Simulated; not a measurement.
Entries from a set of simulations; values are calculated unless marked as measured.

```xyz
3
Lattice="3.487 0.000 0.000 -1.743 3.020 0.000 0.000 0.000 30.000" Properties=species:S:1:pos:R:3 subject="PtS2 monolayer (2H): relaxing the cell for a phonon run" method="DFT PBE, scalar-relativistic, plane waves, PAW; PAW set soft_1" program="unnamed code" settings_of_one_run="cutoff 420 eV, 18×18×1 k-mesh, Methfessel-Paxton occupations, smearing width 0.2 eV, PAW set soft 1" cost="4 runs, 2.1 min in all on 4 threads of Arm Neoverse N1, shared host (the runs of this entry)" notes="Values taken over the cell’s volume include its vacuum. The program’s warnings: xc potential rough in thin density. Spin-orbit coupling is left out, which can matter for the heavy elements here. The starting cell was built on a prototype and not taken from a measurement." space_group_after_relaxation_within_0p01_a="P-6m2" lattice_constant_a="3.487 Å" lattice_constant_b="3.487 Å" area_per_atom="3.51 Å²"
Pt    0.000    2.013   10.000
S     1.743    1.007   11.388
S     1.743    1.007    8.612
```

[Logs are printed without paths, hosts, clocks, repeated set-up lines and the standing remarks that a program may print on its own settings, such as how far it seeks lower states.]

[Hosts, paths, dates, database ids (printed as entryN), source tags and the programs' standing remarks are cut or masked in the printed files.]
